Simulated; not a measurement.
# Photoemission of the MXene W2N1, part 2 of 3

Aim: core-level components, unfolded bands and work function of the MXene W2N1.

DFT, PBEsol, plane-wave PAW, default files, scalar-relativistic (the session's first sound run).

So far, work function, upper face (eV): step 2 (relaxation) 5.44.

In doubt: the core-hole state may not be the lowest (step 5), which bears on core levels.

## Step 3: Layer-resolved bands, DOS and potential (continued)

The intensity has structure finer than the step of the table below, so its rows give means over 1 eV, whole bins alone (the curve runs from -19.9 to 1.43 eV). Peaks (eV: height): W L-beta5 -1.9: 100.0; N K -7.7: 99.3, -5.5: 48.9, -2.2: 18.4; N K, E along x -8.6: 70.8, -5.5: 72.7, -2.1: 13.5; N K, E along y -8.6: 70.8, -5.5: 72.7, -2.1: 13.5; N K, E along z -7.7: 214, -2.2: 28.4.

Shapes are the site's partial DOS without matrix elements, which overweights lines from ligand s bands. Intensity against emission energy less the core level's binding energy, zero at the Fermi level; means over each step; values in % of the unpolarised maximum:

| emission energy less the core level's binding energy (eV) | W L-beta5 | N K | N K, E along x | N K, E along y | N K, E along z |
| --- | --- | --- | --- | --- | --- |
| -19 | 7.08 | 0.0479 | 0.0516 | 0.0516 | 0.0404 |
| -18 | 8.98 | 0.299 | 0.425 | 0.425 | 0.0486 |
| -17 | 10.6 | 0.864 | 1.27 | 1.27 | 0.0596 |
| -16 | 11.2 | 0.187 | 0.243 | 0.243 | 0.0747 |
| -15 | 11.1 | 0.0974 | 0.0976 | 0.0976 | 0.0968 |
| -14 | 11.6 | 0.125 | 0.122 | 0.122 | 0.131 |
| -13 | 13.1 | 0.177 | 0.172 | 0.172 | 0.187 |
| -12 | 15.9 | 0.278 | 0.269 | 0.269 | 0.295 |
| -11 | 20.6 | 0.530 | 0.519 | 0.519 | 0.553 |
| -10 | 27.5 | 3.60 | 3.65 | 3.65 | 3.49 |
| -9 | 36.4 | 42.8 | 50.4 | 50.4 | 27.6 |
| -8 | 45.4 | 82.6 | 50.5 | 50.5 | 147 |
| -7 | 53.2 | 48.6 | 43.3 | 43.3 | 59.0 |
| -6 | 61.2 | 41.4 | 60.6 | 60.6 | 3.05 |
| -5 | 70.8 | 37.3 | 55.5 | 55.5 | 0.954 |
| -4 | 81.6 | 4.30 | 5.93 | 5.93 | 1.05 |
| -3 | 92.7 | 5.38 | 3.41 | 3.41 | 9.33 |
| -2 | 99.3 | 15.3 | 11.6 | 11.6 | 22.6 |
| -1 | 93.4 | 9.29 | 5.57 | 5.57 | 16.7 |
| 0 | 75.4 | 7.25 | 3.66 | 3.66 | 13.8 |

Sums over each group's atoms; left-over states aren't shared out by site. Site centres, by row:

| group | element | shell | occupied states | centre of occupied part (eV) | centre up to the window's top (eV) |
| --- | --- | --- | --- | --- | --- |
| layer 1 | W | 6s | 3.196 | -5.461 | -4.755 |
| layer 1 | W | 5d | 18.77 | -3.707 | -2.6 |
| layer 2 | N | 2s | 6.034 | -15.6 | -15.34 |
| layer 2 | N | 2p | 16.25 | -6.529 | -6.175 |
| layer 3 | W | 6s | 3.196 | -5.461 | -4.755 |
| layer 3 | W | 5d | 18.77 | -3.707 | -2.6 |

Window up to 1.3 eV. Shell moments, by row:

| element | shell | occupied states an atom | centre of occupied part (eV) | rms width of occupied part (eV) | centre up to the window's top (eV) | rms width up to the window's top (eV) |
| --- | --- | --- | --- | --- | --- | --- |
| W | 6s | 0.7991 | -5.461 | 5.309 | -4.755 | 5.377 |
| W | 6p* | 0.2172 | -5.006 | 5.211 | -4.138 | 5.219 |
| W | 5d | 4.694 | -3.707 | 3.581 | -2.6 | 3.661 |
| N | 2s | 1.508 | -15.6 | 4.197 | -15.34 | 4.637 |
| N | 2p | 4.064 | -6.529 | 2.354 | -6.175 | 2.767 |

Shapes are the site's partial DOS without matrix elements, which overweights lines from ligand s bands. Emission peaks, by row:

| line | energy (eV) | height (%) |
| --- | --- | --- |
| W L-beta5 | -1.9 | 100 |
| N K | -7.7 | 100 |
| N K | -5.5 | 48.92 |
| N K | -2.15 | 18.5 |
| N K | -0.35 | 12.33 |
| N K, E along x | -8.6 | 70.84 |
| N K, E along x | -5.5 | 72.73 |
| N K, E along x | -2.1 | 13.61 |
| N K, E along x | -0.25 | 6.047 |
| N K, E along y | -8.6 | 70.84 |
| N K, E along y | -5.5 | 72.73 |
| N K, E along y | -2.1 | 13.61 |
| N K, E along y | -0.25 | 6.047 |
| N K, E along z | -7.7 | 215.7 |
| N K, E along z | -2.2 | 28.48 |
| N K, E along z | -0.4 | 25.16 |

The spectra weight each projected shell by its atomic cross section (Dirac–Hartree–Slater) and angular factor, for unpolarised light with the analyser at 45° from the beam. Broadening, on top of any smearing of the DOS itself: a Gaussian of 0.3 eV and a Lorentzian of 0.1 eV plus 0 times the binding energy (full widths), Fermi edge at 20 K. Each atom is damped by exp[−depth/(λ cos θ)], θ = 60° from the normal, λ from the universal curve. Curves are cut 10 eV under the photon energy, above any shell that the free atom's threshold puts out of reach, or at the lower edge of the window: 11.2 eV at 21.2 eV, 19.9 eV at 100 eV, 19.9 eV at 250 eV, 19.9 eV at 1486.7 eV and 19.9 eV at 5950 eV. A star in tables and legends marks shells that hold the states left over by the projection (1.4 % of the filled ones), a stand-in for orbitals that the files don't project on. Dipole terms alone, which is rough above 3 keV; no background, satellites or final-state effects.

Share of each shell in the spectrum's area (%), by photon energy:

| shell | 21.2 eV | 100 eV | 250 eV | 1486.7 eV | 5950 eV |
| --- | --- | --- | --- | --- | --- |
| W 6s | 0.1 | 0.9 | 2.7 | 2.4 | 6.2 |
| W 5d | 82.1 | 42.5 | 41.2 | 91.3 | 90.3 |
| N 2s | 0.0 | 18.1 | 31.0 | 5.2 | 2.7 |
| N 2p | 17.7 | 38.3 | 24.8 | 0.8 | 0.1 |

Cross sections used, in Mb an electron:

| shell | 21.2 eV | 100 eV | 250 eV | 1486.7 eV | 5950 eV |
| --- | --- | --- | --- | --- | --- |
| W 6s | 0.033 | 0.0091 | 0.0033 | 2.4e-4 | 2.2e-5 |
| W 5d | 5.5 | 0.074 | 0.0062 | 0.0015 | 4.8e-5 |
| N 2s | - | 0.23 | 0.044 | 5.8e-4 | 1.0e-5 |
| N 2p | 3.1 | 0.17 | 0.011 | 2.8e-5 | 1.2e-7 |

Regions along c: top from 10.6 to 14.1 Å, middle from 8.1 to 9.3 Å.

States with weight above 0.08 nearest the zero at K of the zone, within the window kept, -8.0 to 1.6 eV (levels that the program groups as degenerate share a row):

| E (eV) | weight, total | weight, top | weight, middle | spin |
| --- | --- | --- | --- | --- |
| -7.26 | 1.00 | 0.02 | 0.42 | down |
| -7.26 | 1.00 | 0.02 | 0.42 | up |
| -1.72 | 1.00 | 0.16 | 0.03 | down |
| -1.72 | 1.00 | 0.16 | 0.03 | up |
| -1.65 | 2.00 | 0.24 | 0.06 | down |
| -1.65 | 2.00 | 0.24 | 0.06 | up |
| -1.38 | 1.00 | 0.19 | 0.02 | down |
| -1.38 | 1.00 | 0.19 | 0.02 | up |
| 0.70 | 2.00 | 0.30 | 0.30 | down |
| 0.70 | 2.00 | 0.30 | 0.30 | up |

States with weight above 0.08 nearest the zero at Γ of the zone, within the window kept, -8.0 to 1.6 eV (levels that the program groups as degenerate share a row):

| E (eV) | weight, total | weight, top | weight, middle | spin |
| --- | --- | --- | --- | --- |
| -1.46 | 1.00 | 0.35 | 0.10 | down |
| -1.46 | 1.00 | 0.35 | 0.10 | up |
| -1.29 | 1.00 | 0.38 | 0.09 | down |
| -1.29 | 1.00 | 0.38 | 0.09 | up |
| -1.11 | 1.00 | 0.09 | 0.35 | down |
| -1.11 | 1.00 | 0.09 | 0.35 | up |
| -1.08 | 2.00 | 0.09 | 0.06 | down |
| -1.08 | 2.00 | 0.09 | 0.06 | up |
| 0.71 | 2.00 | 0.12 | 0.32 | down |
| 0.71 | 2.00 | 0.12 | 0.32 | up |

States with weight above 0.08 nearest the zero at M of the zone, within the window kept, -8.0 to 1.6 eV (levels that the program groups as degenerate share a row):

| E (eV) | weight, total | weight, top | weight, middle | spin |
| --- | --- | --- | --- | --- |
| -2.41 | 1.00 | 0.10 | 0.21 | down |
| -2.41 | 1.00 | 0.10 | 0.21 | up |
| -0.87 | 1.00 | 0.24 | 0.06 | down |
| -0.87 | 1.00 | 0.24 | 0.06 | up |
| 0.14 | 1.00 | 0.22 | 0.11 | down |
| 0.14 | 1.00 | 0.22 | 0.11 | up |
| 0.97 | 1.00 | 0.24 | 0.18 | down |
| 0.97 | 1.00 | 0.24 | 0.18 | up |
| 1.54 | 1.00 | 0.14 | 0.08 | down |
| 1.54 | 1.00 | 0.14 | 0.08 | up |

The largest force component on a free atom is 0.036 eV/Å, a little over the usual target of 0.03 eV/Å. The starting moments died away, so the state found is non-magnetic. At the Fermi level the DOS is 8.41 states/eV a cell, and on the broadened curves W 5d holds 79 % of the total there.

## Step 4: With spin–orbit coupling

This step: DFT, PBEsol, plane-wave PAW, default files, with spin-orbit coupling.

Spin–orbit coupling splits and shifts levels of heavy atoms, so the bands are solved again with spinors.

File input.yaml:

```yaml
crystal:
  lattice:
    - [5.5155655201, 0.0, 0.0]
    - [-2.7577827601, 4.7766198628, 0.0]
    - [0.0, 0.0, 17.4]
  atoms:
    - { symbol: W, position: [0.333333333, 0.6666666659, 0.5825439138], spin: 0.6, spin_axis: [0, 0, 1] }
    - { symbol: W, position: [0.333333333, 0.1666666659, 0.5825439138], spin: 0.6, spin_axis: [0, 0, -1] }
    - { symbol: W, position: [0.833333333, 0.6666666659, 0.5825439138], spin: 0.6, spin_axis: [0, 0, 1] }
    - { symbol: W, position: [0.833333333, 0.1666666659, 0.5825439138], spin: 0.6, spin_axis: [0, 0, -1] }
    - { symbol: "N", position: [0.1666666667, 0.3333333333, 0.5] }
    - { symbol: "N", position: [0.1666666667, 0.8333333333, 0.5] }
    - { symbol: "N", position: [0.6666666667, 0.3333333333, 0.5] }
    - { symbol: "N", position: [0.6666666667, 0.8333333333, 0.5] }
    - { symbol: W, position: [4.0e-10, 7.0e-10, 0.4174560862], spin: 0.6, spin_axis: [0, 0, 1] }
    - { symbol: W, position: [1.0000000004, 0.5000000007, 0.4174560862], spin: 0.6, spin_axis: [0, 0, -1] }
    - { symbol: W, position: [0.5000000004, 7.0e-10, 0.4174560862], spin: 0.6, spin_axis: [0, 0, 1] }
    - { symbol: W, position: [0.5000000004, 0.5000000007, 0.4174560862], spin: 0.6, spin_axis: [0, 0, -1] }
magnetization:
  noncollinear: true
  spin_orbit: true
kpoints:
  mp_grid: { grid: [12, 12, 1] }
  band_path:
    path:
      - [0.3333333333333, 0.3333333333333, 0.0]
      - [0.0, 0.0, 0.0]
      - [0.5, 0.0, 0.0]
      - [0.3333333333333, 0.3333333333333, 0.0]
    npoints: 20
scf:
  occupations: { method: fermi_dirac, width: 0.05 }
  n_extra_bands: 22
hamiltonian:
  xc: pbesol
  pseudopotentials: { kind: paw_fr }
output:
  forces: true
  write_potential: true
  volumetric_format: []
  fatbands: true
```

Run with:

```sh
dft run input.yaml --threads 4 --pin off --max-ram 14336MiB --backend cpu --events-out ev --progress --plain --runs-dir out
```

The job ended after 35 min (4 threads of Arm Neoverse V1, shared host; peak memory 7.2 GiB).

Numbers from this step:

```
free energy               : -83748.9169 eV
energy at zero smearing   : -83748.8836 eV
smearing term TS          : 0.06659 eV
Fermi energy              : 3.398 eV
work function, upper face : 5.421 eV
work function, lower face : 5.421 eV
```

The electronic bands at the labelled points (eV, zero at the Fermi level; # counts the bands kept):

| point | #31 | #32 | #35 | #36 | #37 | #38 | #39 | #40 |
| --- | --- | --- | --- | --- | --- | --- | --- | --- |
| K | -1.25 | -1.25 | -0.43 | -0.43 | -0.43 | -0.43 | 0.15 | 0.15 |
| halfway | -0.77 | -0.77 | -0.21 | -0.21 | 0.08 | 0.08 | 0.77 | 0.77 |
| Γ | 0.06 | 0.06 | 0.06 | 0.06 | 0.55 | 0.55 | 0.93 | 0.93 |
| halfway | -0.66 | -0.66 | -0.27 | -0.27 | 0.25 | 0.25 | 0.79 | 0.79 |
| M | -1.36 | -1.36 | 0.12 | 0.12 | 0.13 | 0.13 | 0.13 | 0.13 |
| halfway | -1.27 | -1.27 | -0.04 | -0.04 | -0.04 | -0.04 | 0.12 | 0.12 |
| K | -1.25 | -1.25 | -0.43 | -0.43 | -0.43 | -0.43 | 0.15 | 0.15 |

Of the projections kept (layer 1, layer 2, layer 3, not projected), the largest for each band there; the rest of the weight can lie on other orbitals:

| point | #31 | #32 | #35 | #36 | #37 | #38 | #39 | #40 |
| --- | --- | --- | --- | --- | --- | --- | --- | --- |
| K | layer 1 0.75 | layer 3 0.75 | layer 1 0.51 | layer 3 0.51 | layer 3 0.48 | layer 1 0.48 | layer 3 0.49 | layer 1 0.49 |
| Γ | layer 2 0.29 | layer 2 0.29 | layer 2 0.29 | layer 2 0.29 | layer 1 0.41 | layer 1 0.41 | layer 1 0.44 | layer 1 0.44 |
| M | layer 1 0.48 | layer 1 0.49 | layer 3 0.51 | layer 1 0.51 | layer 3 0.46 | layer 3 0.46 | layer 1 0.50 | layer 3 0.49 |
| K | layer 3 0.53 | layer 1 0.53 | layer 3 0.52 | layer 1 0.52 | layer 3 0.48 | layer 1 0.48 | layer 3 0.46 | layer 1 0.46 |

Side by side:

| quantity | this run | base run | difference |
| --- | --- | --- | --- |
| work function, upper face (eV) | 5.421 | 5.4118 | 0.00920 |
| work function, lower face (eV) | 5.421 | 5.4118 | 0.00920 |

No moment survives the cycle: this start ends non-magnetic.

## Step 5: Core levels by total-energy differences

This step: DFT, PBEsol, plane-wave PAW, default files, scalar-relativistic.

XPS shifts tell sites apart. Each chosen atom gets a core hole in a self-consistent pass of its own.

File input.yaml:

```yaml
crystal:
  lattice:
    - [5.5155655201, 0.0, 0.0]
    - [-2.7577827601, 4.7766198628, 0.0]
    - [0.0, 0.0, 17.4]
  atoms:
    - { symbol: W, position: [0.333333333, 0.6666666659, 0.5825439138], spin: 0.6 }
    - { symbol: W, position: [0.333333333, 0.1666666659, 0.5825439138], spin: -0.6 }
    - { symbol: W, position: [0.833333333, 0.6666666659, 0.5825439138], spin: 0.6 }
    - { symbol: W, position: [0.833333333, 0.1666666659, 0.5825439138], spin: -0.6 }
    - { symbol: "N", position: [0.1666666667, 0.3333333333, 0.5] }
    - { symbol: "N", position: [0.1666666667, 0.8333333333, 0.5] }
    - { symbol: "N", position: [0.6666666667, 0.3333333333, 0.5] }
    - { symbol: "N", position: [0.6666666667, 0.8333333333, 0.5] }
    - { symbol: W, position: [4.0e-10, 7.0e-10, 0.4174560862], spin: 0.6 }
    - { symbol: W, position: [1.0000000004, 0.5000000007, 0.4174560862], spin: -0.6 }
    - { symbol: W, position: [0.5000000004, 7.0e-10, 0.4174560862], spin: 0.6 }
    - { symbol: W, position: [0.5000000004, 0.5000000007, 0.4174560862], spin: -0.6 }
magnetization:
  spin_polarized: true
kpoints:
  mp_grid: { grid: [12, 12, 1] }
scf:
  occupations: { method: fermi_dirac, width: 0.05 }
  n_extra_bands: 11
hamiltonian:
  xc: pbesol
  pseudopotentials: { kind: paw }
output:
  forces: true
  write_potential: true
  volumetric_format: []
  core_levels: { shells: { "N": "1s", W: "4f" }, counted_from: fermi_level }
```

Elapsed: 8 min, on 4 threads; peak memory 2.6 GiB; 32 min of CPU time.

This step gave:

```
free energy               : -83555.5877 eV
energy at zero smearing   : -83555.5521 eV
smearing term TS          : 0.07115 eV
Fermi energy              : 3.406 eV
work function, upper face : 5.412 eV
work function, lower face : 5.412 eV
```

Levels are total-energy differences with one electron taken from the core. The electron goes to the Fermi level, so the difference is a binding energy from E_F. The hole's nearest image is 5.5 Å away.

| atom | region | shell | level (eV) | shift (eV) | j lines (eV) | doubts |
| --- | --- | --- | --- | --- | --- | --- |
| W1 | layer 1 | 4f | 32.57 | -0.00 | 33.79 / 31.66 | seeded moment not kept |
| W2 | layer 1 | 4f | 32.57 | +0.00 | 33.79 / 31.66 | seeded moment not kept |
| N5 | layer 2 | 1s | 395.88 | -0.00 | - | seeded moment not kept |
| N6 | layer 2 | 1s | 395.88 | +0.00 | - | seeded moment not kept |

Levels of p, d and f shells are means over their two j lines, weighted by degeneracy; the splitting comes from the atom's own solve. Shifts count from the last listed atom of each element.

The W 4f lines of the listed atoms alone (other atoms of the cell aren't counted), as Gaussians 0.3 eV wide, no depth weighting. Intensity against W 4f level; read off at these points:

| W 4f level (eV) | intensity (%) |
| --- | --- |
| 31.10 | 0.00731 |
| 31.20 | 0.170 |
| 31.30 | 2.04 |
| 31.40 | 13.3 |
| 31.50 | 47.2 |
| 31.60 | 90.5 |
| 31.66 | 100.0 |
| 31.70 | 94.2 |
| 31.80 | 53.0 |
| 31.90 | 16.2 |
| 32.00 | 2.66 |
| 32.10 | 0.242 |
| 32.20 | 0.0114 |
| 32.30 | 3.0e-4 |
| 32.40 | 0 |
| 32.50 | 0 |
| 32.60 | 0 |
| 32.70 | 0 |
| 32.80 | 0 |
| 32.90 | 0 |
| 33.00 | 0 |
| 33.10 | 0 |
| 33.20 | 0.00182 |
| 33.30 | 0.0503 |
| 33.40 | 0.720 |
| 33.50 | 5.83 |
| 33.60 | 25.2 |
| 33.70 | 58.9 |
| 33.79 | 74.8 |
| 33.80 | 74.5 |
| 33.90 | 51.2 |
| 34.00 | 18.9 |
| 34.10 | 3.85 |
| 34.20 | 0.419 |
| 34.30 | 0.0240 |
| 34.40 | 8.1e-4 |

The N 1s lines of the listed atoms alone (other atoms of the cell aren't counted), as Gaussians 0.5 eV wide, no depth weighting. Table of intensity by N 1s level; read off at these points:

| N 1s level (eV) | intensity (%) |
| --- | --- |
| 394.90 | 0.00250 |
| 395.00 | 0.0196 |
| 395.10 | 0.123 |
| 395.20 | 0.615 |
| 395.30 | 2.47 |
| 395.40 | 7.97 |
| 395.50 | 20.6 |
| 395.60 | 42.5 |
| 395.70 | 70.4 |
| 395.80 | 93.5 |
| 395.88 | 100 |
| 395.90 | 99.5 |
| 396.00 | 84.8 |
| 396.10 | 57.9 |
| 396.20 | 31.7 |
| 396.30 | 13.9 |
| 396.40 | 4.87 |
| 396.50 | 1.37 |
| 396.60 | 0.308 |
| 396.70 | 0.0555 |
| 396.80 | 0.00803 |

No moment survives the cycle: this start ends non-magnetic.

(Part 2 of 3 ends here.)

[Logs are printed without paths, hosts, clocks, repeated set-up lines and the standing remarks that a program may print on its own settings, such as how far it seeks lower states.]

[Hosts, paths, dates, database ids (printed as entryN), source tags and the programs' standing remarks are cut or masked in the printed files.]

[Maps of the electrostatic potential energy from the program leave out the sawtooth potential of an applied field or a dipole correction, so their vacuum need not be flat; work functions include it.]
